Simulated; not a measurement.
# H2Pb (model cell, started as rutile): a soft mode frozen in

Which phase does H2Pb (model cell, started as rutile) fall into along its unstable mode, and how much energy does it gain?

Method: DFT PBEsol, scalar-relativistic, plane waves, PAW.

This is a report of a sequence of runs, with most program output left out.

The structure was built from a prototype and need not be the compound's stable phase.

## (1) Set-up

The structure is tetragonal, space group P4_2/mnm (No. 136). Conventional cell: a = 4.954 Å, b = 4.954 Å, c = 3.759 Å, α = 90.00°, β = 90.00°, γ = 90.00°. Pb has 6 H at 2.21 to 2.28 Å nearest. Nearest to H lie 3 Pb at 2.21 to 2.28 Å. Farther neighbours are not listed.

As a file:

```cif
data_structure
_symmetry_space_group_name_H-M 'P 1'
_symmetry_Int_Tables_number 1
_cell_length_a 4.9543
_cell_length_b 4.9543
_cell_length_c 3.7594
_cell_angle_alpha 90.000
_cell_angle_beta 90.000
_cell_angle_gamma 90.000
_cell_volume 92.28
loop_
_atom_site_label
_atom_site_type_symbol
_atom_site_fract_x
_atom_site_fract_y
_atom_site_fract_z
_atom_site_occupancy
Pb1 Pb 0.00000 0.00000 0.00000 1
Pb2 Pb 0.50000 0.50000 0.50000 1
H3 H 0.31533 0.31533 0.00000 1
H4 H 0.68467 0.68467 0.00000 1
H5 H 0.81533 0.18467 0.50000 1
H6 H 0.18467 0.81533 0.50000 1
```

## (2) The dispersion

The cell comes from relaxations at this level that are not shown. Stability and thermal properties need the whole zone. Linear response on a 2×2×2 q mesh gives force constants as far as a supercell of that size would.

input.yaml

```yaml
crystal:
  lattice:
    - [4.9543492694, 0.0, 0.0]
    - [0.0, 4.9543492694, 0.0]
    - [0.0, 0.0, 3.7593839155]
  atoms:
    - { symbol: Pb, position: [0.0, 0.0, 0.0] }
    - { symbol: Pb, position: [0.5, 0.5, 0.5] }
    - { symbol: H, position: [0.3153257571, 0.3153257571, 0.0] }
    - { symbol: H, position: [0.6846742429, 0.6846742429, 0.0] }
    - { symbol: H, position: [0.8153257571, 0.1846742429, 0.5] }
    - { symbol: H, position: [0.1846742429, 0.8153257571, 0.5] }
kpoints:
  mp_grid: { grid: [6, 6, 8] }
hamiltonian:
  xc: pbesol
scf:
  occupations: { method: methfessel_paxton, width: 0.15 }
output:
  eigenvalues: true
phonons:
  method: dfpt
  qmesh: [2, 2, 2]
  temperatures: { t_max: 1000, t_step: 50 }
  qpath:
    path:
      - [[0.0, 0.0, 0.0], [0.0, 0.5, 0.0], [0.5, 0.5, 0.0], [0.0, 0.0, 0.0], [0.0, 0.0, 0.5], [0.0, 0.5, 0.5], [0.5, 0.5, 0.5], [0.0, 0.0, 0.5]]
      - [[0.0, 0.5, 0.0], [0.0, 0.5, 0.5]]
      - [[0.5, 0.5, 0.0], [0.5, 0.5, 0.5]]
    npoints: 10
```

Command:

```sh
> dft run input.yaml --threads 8 --pin off --max-ram 14336MiB --backend cpu --events-out ev --progress --plain --runs-dir out
```

It took 83 s on 8 threads of Arm Neoverse V1, shared host; peak memory 0.93 GiB.

Numbers from this step:

```yaml
volume_per_atom: 15.38 Å³
gap_on_the_k_mesh: 0 eV
sum_rule_residual_before_enforcement: 1.73e-5 eV/Å²
lowest_frequency_on_the_path: -773.3 cm⁻¹
point_group: 4/mmm
highest_frequency_on_the_path_or_at_a_solved_wavevector: 1069 cm⁻¹
highest_optical_mode_at_the_zone_centre_no_lo_to_term: 1069 cm⁻¹
lowest_optical_zone_centre_mode: -431.2 cm⁻¹
lowest_mode_on_the_q_mesh_acoustic_modes_at_gamma_apart: -773.3 cm⁻¹
```

Frequencies (cm⁻¹) solved at each irreducible wavevector; negative means imaginary. Frequencies by wavevector, by row:

| q in reciprocal lattice units | star | mode 1 | mode 2 | mode 3 | mode 4 | mode 16 | mode 17 | mode 18 |
| --- | --- | --- | --- | --- | --- | --- | --- | --- |
| 0 0 0 | 1 | -431.2 | -215.4 | 0 | 0 | 718.4 | 959.1 | 1069 |
| 0 0 -0.5 | 1 | -773.3 | -773.3 | -193.8 | -193.8 | 677.8 | 929.7 | 929.7 |
| 0 -0.5 0 | 2 | -209.9 | -209.9 | 37.6 | 37.6 | 752.7 | 899.7 | 899.7 |
| 0 -0.5 -0.5 | 2 | -611.2 | -611.2 | 42.6 | 42.6 | 679.7 | 973.7 | 973.7 |
| -0.5 -0.5 0 | 1 | -309.1 | -309.1 | 11.2 | 11.2 | 730.5 | 998.4 | 998.4 |
| -0.5 -0.5 -0.5 | 1 | -675 | -675 | 43 | 43 | 664.8 | 938.7 | 938.7 |

Interpolated from a 2×2×2 q mesh, rough between the solved points. Phonon branches along the path, in cm⁻¹:

| point | branch 1 | branch 2 | branch 3 | branch 4 | branch 15 | branch 16 | branch 17 | branch 18 |
| --- | --- | --- | --- | --- | --- | --- | --- | --- |
| Γ | -431 | -215 | 0 | 0 | 718 | 718 | 959 | 1069 |
| halfway | -360 | -176 | 20 | 30 | 736 | 736 | 918 | 1028 |
| X | -210 | -210 | 38 | 38 | 753 | 753 | 900 | 900 |
| halfway | -264 | -264 | 35 | 35 | 742 | 742 | 965 | 965 |
| M | -309 | -309 | 11 | 11 | 730 | 730 | 998 | 998 |
| halfway | -332 | -199 | 20 | 22 | 735 | 742 | 856 | 1035 |
| Γ | -431 | -215 | 0 | 0 | 718 | 718 | 959 | 1069 |
| halfway | -233 | -233 | 22 | 22 | 567 | 567 | 931 | 1012 |
| Z | -773 | -773 | -194 | -194 | 678 | 678 | 930 | 930 |
| halfway | -698 | -698 | -51 | -51 | 677 | 677 | 955 | 955 |
| R | -611 | -611 | 43 | 43 | 680 | 680 | 974 | 974 |
| halfway | -643 | -643 | 50 | 50 | 673 | 673 | 959 | 959 |
| A | -675 | -675 | 43 | 43 | 665 | 665 | 939 | 939 |
| halfway | -694 | -644 | 48 | 48 | 664 | 695 | 930 | 979 |
| Z | -773 | -773 | -194 | -194 | 678 | 678 | 930 | 930 |
| jump to X | -210 | -210 | 38 | 38 | 753 | 753 | 900 | 900 |
| halfway | 20 | 20 | 50 | 50 | 674 | 674 | 932 | 932 |
| R | -611 | -611 | 43 | 43 | 680 | 680 | 974 | 974 |
| jump to M | -309 | -309 | 11 | 11 | 730 | 730 | 998 | 998 |
| halfway | 11 | 11 | 62 | 62 | 578 | 578 | 964 | 964 |
| A | -675 | -675 | 43 | 43 | 665 | 665 | 939 | 939 |

Symmetry leaves 6 wavevectors to solve. The lowest mode among them, the acoustic zeros apart, lies at q = (0, 0, -0.5) and is imaginary, 773.3i cm⁻¹, so the energy falls along it.

## (3) The mode frozen in, largest atomic shift 0 Å

The mode followed lies at q = (0, 0, -0.5) with frequency 773.3i cm⁻¹ and is 2-fold degenerate, the softest among the wavevectors solved. At small amplitude the distorted cell has space group no. 63 by a symmetry search on the positions. The undistorted cell that holds it gives the zero of energy on the same k mesh.

System of this step: H2Pb (model cell, started as rutile). Symmetry: P4_2/mnm, No. 136, tetragonal system. Conventional cell: a = 4.954 Å, b = 4.954 Å, c = 3.759 Å, α = 90.00°, β = 90.00°, γ = 90.00°. Nearest to Pb lie 6 H at 2.21 to 2.28 Å. Nearest to H lie 3 Pb at 2.21 to 2.28 Å. Farther neighbours are not listed.

input.yaml

```yaml
crystal:
  lattice:
    - [4.9543492694, 0.0, 0.0]
    - [0.0, 4.9543492694, 0.0]
    - [0.0, 0.0, 7.518767831]
  atoms:
    - { symbol: Pb, position: [0.0, 0.0, 0.0] }
    - { symbol: Pb, position: [0.0, 0.0, 0.5] }
    - { symbol: Pb, position: [0.5, 0.5, 0.25] }
    - { symbol: Pb, position: [0.5, 0.5, 0.75] }
    - { symbol: H, position: [0.3153257571, 0.3153257571, 0.0] }
    - { symbol: H, position: [0.3153257571, 0.3153257571, 0.5] }
    - { symbol: H, position: [0.6846742429, 0.6846742429, 0.0] }
    - { symbol: H, position: [0.6846742429, 0.6846742429, 0.5] }
    - { symbol: H, position: [0.8153257571, 0.1846742429, 0.25] }
    - { symbol: H, position: [0.8153257571, 0.1846742429, 0.75] }
    - { symbol: H, position: [0.1846742429, 0.8153257571, 0.25] }
    - { symbol: H, position: [0.1846742429, 0.8153257571, 0.75] }
kpoints:
  mp_grid: { grid: [6, 6, 4] }
hamiltonian:
  xc: pbesol
scf:
  occupations: { method: methfessel_paxton, width: 0.15 }
output:
  forces: true
  stress: true
  eigenvalues: true
```

Wall time 2.9 s (8 threads); peak memory 0.77 GiB; 17 s of CPU time.

Numbers from this step:

```yaml
pressure: -0.001295 GPa
energy_from_the_undistorted_cell: 0 meV/atom
```

The run ends at a pressure of 0.00 GPa, with forces up to 2.2e-4 eV/Å.

## (4) The mode frozen in, largest atomic shift 0.32 Å

The atoms are moved along the unstable eigenvector, the largest shift by 0.32 Å, with the cell fixed.

input.yaml

```yaml
crystal:
  lattice:
    - [4.9543492694, 0.0, 0.0]
    - [0.0, 4.9543492694, 0.0]
    - [0.0, 0.0, 7.518767831]
  atoms:
    - { symbol: Pb, position: [8.31351e-05, -8.31351e-05, 0.0] }
    - { symbol: Pb, position: [-8.31351e-05, 8.31351e-05, 0.5] }
    - { symbol: Pb, position: [0.5, 0.5, 0.25] }
    - { symbol: Pb, position: [0.5, 0.5, 0.75] }
    - { symbol: H, position: [0.3111000547, 0.3195514595, 0.0] }
    - { symbol: H, position: [0.3195514595, 0.3111000547, 0.5] }
    - { symbol: H, position: [0.6804485405, 0.6888999453, 0.0] }
    - { symbol: H, position: [0.6888999453, 0.6804485405, 0.5] }
    - { symbol: H, position: [0.8153257571, 0.1846742429, 0.2074398349] }
    - { symbol: H, position: [0.8153257571, 0.1846742429, 0.7925601651] }
    - { symbol: H, position: [0.1846742429, 0.8153257571, 0.2925601651] }
    - { symbol: H, position: [0.1846742429, 0.8153257571, 0.7074398349] }
kpoints:
  mp_grid: { grid: [6, 6, 4] }
hamiltonian:
  xc: pbesol
scf:
  occupations: { method: methfessel_paxton, width: 0.15 }
output:
  forces: true
  stress: true
  eigenvalues: true
  write_density: true
  write_potential: true
  elf: true
  volumetric_format: npy
```

The job ended after 4.2 s (8 threads; peak memory 0.82 GiB).

Numbers from this step:

```
pressure                         : 0.4982 GPa
energy from the undistorted cell : -18.47 meV/atom
```

The energy, extrapolated to zero smearing, is -18.47 meV/atom against the undistorted cell.

The run ends at a pressure of 0.50 GPa, with forces up to 0.26 eV/Å.

## (5) Energy along the mode, all amplitudes (two of the runs are shown above)

An imaginary frequency means negative curvature, so the energy should fall and then rise again as anharmonic terms take over.

This step gave:

```
depth at the lowest point sampled  : 18.47 meV/atom
largest atomic shift at that point : 0.32 Å
```

The energy from the parent by largest atomic shift:

| largest atomic shift (Å) | energy from the parent (meV/atom) |
| --- | --- |
| 0.000 | 0 |
| 0.040 | -0.569 |
| 0.080 | -2.12 |
| 0.140 | -5.87 |
| 0.220 | -12.1 |
| 0.320 | -18.5 |
| 0.450 | -18.4 |
| 0.600 | 2.92 |

Displacement at unit largest shift by atom:

| atom | x (Å) | y (Å) | z (Å) | size |
| --- | --- | --- | --- | --- |
| Pb1 | 0.00 | 0.00 | 0.00 | 0.00 |
| Pb2 | 0.00 | 0.00 | 0.00 | 0.00 |
| Pb3 | 0.00 | 0.00 | 0.00 | 0.00 |
| Pb4 | 0.00 | 0.00 | 0.00 | 0.00 |
| H5 | -0.07 | 0.07 | 0.00 | 0.09 |
| H6 | 0.07 | -0.07 | 0.00 | 0.09 |
| H7 | -0.07 | 0.07 | 0.00 | 0.09 |
| H8 | 0.07 | -0.07 | 0.00 | 0.09 |
| H9 | 0.00 | 0.00 | -1.00 | 1.00 |
| H10 | 0.00 | 0.00 | 1.00 | 1.00 |
| H11 | 0.00 | 0.00 | 1.00 | 1.00 |
| H12 | 0.00 | 0.00 | -1.00 | 1.00 |

The lowest of the steps tried is at 0.32 Å, 18.5 meV/atom below the parent; the bottom of the well need not coincide with a step.

## (6) Relaxing from the distorted cell

Starting from the lowest point found, all atoms and the cell are let go, so that strain and other modes of the same symmetry can join in.

Changes to input.yaml since step 4:

```diff
@@ -28,5 +28,6 @@
   eigenvalues: true
-  write_density: true
-  write_potential: true
-  elf: true
-  volumetric_format: npy
+relax:
+  adjacent_minimum: "off"
+  f_tol: 0.002
+  max_steps: 120
+  cell: { stress_tol: 0.03 }
```

The job ended after 22 s (8 threads; peak memory 0.86 GiB).

Relaxation path:

| step | energy less that of the first step (eV) | largest force component (eV/Å) | pressure (GPa) | volume (Å³) |
| --- | --- | --- | --- | --- |
| 1 | 0.0000 | 0.1823 | 0.50 | 184.55 |
| 2 | -0.0798 | 0.2099 | -0.79 | 188.23 |
| 3 | -0.1254 | 0.0712 | -0.20 | 185.60 |
| 4 | -0.1371 | 0.0131 | 0.01 | 184.83 |
| 5 | -0.1376 | 0.0089 | -0.01 | 184.93 |
| 6 | -0.1376 | 0.0008 | 0.01 | 185.02 |
| 7* | -0.1380 | 0.0007 | 0.01 | 185.02 |

Relaxation steps marked * repeat the geometry before them on a plane-wave basis chosen anew for their cell, so energy and pressure can jump there.

The run keeps the 8 symmetry operations that it works with, so distortions that break them were not tested.

| conventional cell, symmetrised | before | after | change |
| --- | --- | --- | --- |
| a (Å) | 7.007 | 6.938 | -1.0 % |
| b (Å) | 7.007 | 6.954 | -0.7 % |
| c (Å) | 7.519 | 7.669 | +2.0 % |
| volume (Å³/atom) | 15.38 | 15.42 | +0.3 % |

The atoms that moved most (Å, as changes of fractional coordinates times the final cell):

| atom | dx | dy | dz | length |
| --- | --- | --- | --- | --- |
| H10 | -0.032 | 0.032 | 0.188 | 0.194 |
| H11 | 0.032 | -0.032 | 0.188 | 0.194 |
| H12 | 0.032 | -0.032 | -0.188 | 0.194 |
| H9 | -0.032 | 0.032 | -0.188 | 0.194 |
| H7 | -0.140 | 0.116 | 0.000 | 0.182 |
| H8 | 0.116 | -0.140 | 0.000 | 0.182 |
| H6 | 0.140 | -0.116 | 0.000 | 0.182 |
| H5 | -0.116 | 0.140 | 0.000 | 0.182 |

Final coordinates:

```
Pb H
1.0
     4.91168   -0.00558    0.00000
    -0.00558    4.91168    0.00000
     0.00000    0.00000    7.66934
Pb H
4 8
Direct
  0.01464 0.98536 0.00000
  0.98536 0.01464 0.50000
  0.50000 0.50000 0.25000
  0.50000 0.50000 0.75000
  0.28749 0.34804 0.00000
  0.34804 0.28749 0.50000
  0.65196 0.71251 0.00000
  0.71251 0.65196 0.50000
  0.80872 0.19128 0.18290
  0.80872 0.19128 0.81710
  0.19128 0.80872 0.31710
  0.19128 0.80872 0.68290
```

Numbers from this step:

* pressure: 0.01301 GPa
* volume per atom: 15.42 Å³

The distorted start has space group Cmcm; the relaxation ends in Cmcm.

## (7) Results

```
unstable mode of the parent                                                      : q = (0, 0, -0.5), 773i cm⁻¹
depth at the lowest point sampled                                                : 18.5 meV/atom
largest atomic shift at that point                                               : 0.32 Å
space group reached (within 0.01 Å)                                              : Cmcm
energy gained over the parent (first relaxation, on the mesh of the frozen mode) : 30.0 meV/atom
volume per atom, phase reached                                                   : 15.4 Å³
```

**Reading.** Along this mode the structure falls into Cmcm, 30.0 meV/atom below the parent. At the parent's cell the well is 18.47 meV/atom deep on the steps tried, with its lowest point at a shift of 0.32 Å. Relaxing atoms and cell changes the gain by +11.48 meV/atom against the lowest step (energies at zero smearing). The modes of the phase reached were not computed on this path. Of the 6 patterns followed to their end from this parent, this one ends 58.7 meV/atom above the lowest, P4_32_12. Each path keeps the symmetry of its pattern, so a lower phase may lie along a pattern not tried. The q mesh stands for a supercell only 7.5 Å across, so branches between the solved wavevectors are rough. With no gap, or one that is small against the smearing, the frequencies hang on the k mesh and the smearing, most of all near Kohn anomalies. Spin-orbit coupling is left out, which can matter for the heavy elements here. The starting cell was built on a prototype and not taken from a measurement, so the phase need not exist.

[Logs are printed without paths, hosts, clocks, repeated set-up lines and the standing remarks that a program may print on its own settings, such as how far it seeks lower states.]

[Hosts, paths, dates, database ids (printed as entryN), source tags and the programs' standing remarks are cut or masked in the printed files.]
